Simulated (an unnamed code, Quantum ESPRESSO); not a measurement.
# What cutoff does a surface level need? 12 slabs and sheets

Is the cutoff that converges total energies also needed for a work function or an ionisation potential?

Set-up. Quantum ESPRESSO 7.5, PBE; structures as built, not relaxed; open boundaries by ESM (bc1). The level is the vacuum level over the Fermi level, or over the highest filled level of the mesh where there is a gap. The pseudopotential set stands with each system; sheets are single layers. Each series lowers ecutwfc from 1.5 to 0.45 times the customary value, ecutrho in proportion; a setting counts as settled if it and all higher ones stay within the bound of the first run.

The runs side by side:

```
            system                       files  customary (Ry)  level within 20 meV from (Ry)  energy within 5 meV an atom from (Ry)  level error at the customary cutoff (meV)  CPU time there over the first run's
           1T-HfS2  PseudoDojo norm-conserving              50                             28                                     50                                         −2                                 0.45
           1T-SnS2  PseudoDojo norm-conserving              64                             45                                     64                                         −3                                 0.79
 Al(100), 5 layers  PseudoDojo norm-conserving              32                             14                                     32                                         −3                                 0.42
           2H-MoS2        SG15 norm-conserving              60                             27                                     60                                         −1                                 0.46
          2H-MoTe2        SG15 norm-conserving              60                             42                                     51                                          0                                 0.59
           2H-WTe2        SG15 norm-conserving              60                             42                                     51                                         −1                                 0.40
 Li(100), 5 layers        SG15 norm-conserving              60                             27                                     60                                         −2                                 0.66
Mg(0001), 4 layers        SG15 norm-conserving              60                             27                              not shown                                         −1                                 0.30
Os(0001), 4 layers        SG15 norm-conserving              60                             33                                     75                                         +1                                 0.42
 Pt(111), 5 layers        SG15 norm-conserving              60                             42                                     75                                         +3                                 0.50
          1T-CaBr2        SPMS norm-conserving              60                             33                                     33                                         −1                                 0.42
           1T-MgI2             SSSP efficiency              45                             20                                     38                                          0                                 0.37
```

**Reading.** The level settles at a lower cutoff than the energy in 11 of 12 systems, at the same in 1 and at a higher in 0. The customary cutoff holds the level within 20 meV in 12 of them; its largest error is 3 meV. In 5 even the lowest cutoff tried holds it.

What the numbers leave out: The first run is taken as converged, which was not tested further. Absolute energies converge more slowly than the differences that one usually wants. CPU times come from shared hosts of several kinds and are rough. Magnetic sheets, graphene and its kin, series that mix a Fermi level with a valence top, and 2H sheets in mesh series are left out of these tables, since their level hangs on where the mesh or the smearing puts the zero.

Wall times in the study that this comes from, which may hold more runs than are used here (Quantum ESPRESSO's pw.x, SCF, PBE), on shared hosts:

| formula | atoms | k-mesh | cutoff | hardware | runs | wall time |
| --- | --- | --- | --- | --- | --- | --- |
| HfS2 | 3 | 6×6×1 | 22 Ry to 75 Ry | 4 MPI ranks of Intel Xeon Platinum 8488C (Sapphire Rapids) | 7 | 8.5 to 43 s each |
| SnS2 | 3 | 6×6×1 | 29 Ry to 96 Ry | 4 MPI ranks of Arm Neoverse V2 | 7 | 9.1 to 52 s each |
| Al | 5 | 8×8×1 | 14 Ry to 48 Ry | 4 MPI ranks of AMD EPYC 9R45 (Zen 5) | 7 | 2.2 to 13 s each |
| MoS2 | 3 | 12×12×1 | 27 Ry to 90 Ry | 4 MPI ranks of Arm Neoverse V2 | 7 | 7.7 s to 1.8 min each |
| Te2Mo | 3 | 12×12×1 | 27 Ry to 90 Ry | 4 MPI ranks of Arm Neoverse V2 | 7 | 21 s to 3.6 min each |
| Te2W | 3 | 12×12×1 | 27 Ry to 90 Ry | 4 MPI ranks of Arm Neoverse V1 | 7 | 46 s to 6.9 min each |
| Li | 5 | 8×8×1 | 27 Ry to 90 Ry | 4 MPI ranks of Intel Xeon Platinum 8488C (Sapphire Rapids) | 7 | 13 to 85 s each |
| Mg | 4 | 12×12×1 | 27 Ry to 90 Ry | 4 MPI ranks of Arm Neoverse V2 | 7 | 16 s to 3.2 min each |
| Os | 4 | 12×12×1 | 27 Ry to 90 Ry | 4 MPI ranks of Arm Neoverse V2 | 7 | 21 s to 3.9 min each |
| Pt | 5 | 12×12×1 | 27 Ry to 90 Ry | 4 MPI ranks of Intel Xeon 6975P-C (Granite Rapids) | 7 | 21 s to 3.5 min each |
| CaBr2 | 3 | 6×6×1 | 27 Ry to 90 Ry | 4 MPI ranks of Intel Xeon Platinum 8488C (Sapphire Rapids) | 7 | 9.1 s to 1.7 min each |
| MgI2 | 3 | 6×6×1 | 20 Ry to 68 Ry | 4 MPI ranks of Arm Neoverse V2 | 7 | 5.5 to 51 s each |

[Logs are printed without paths, hosts, clocks, repeated set-up lines and the standing remarks that a program may print on its own settings, such as how far it seeks lower states.]
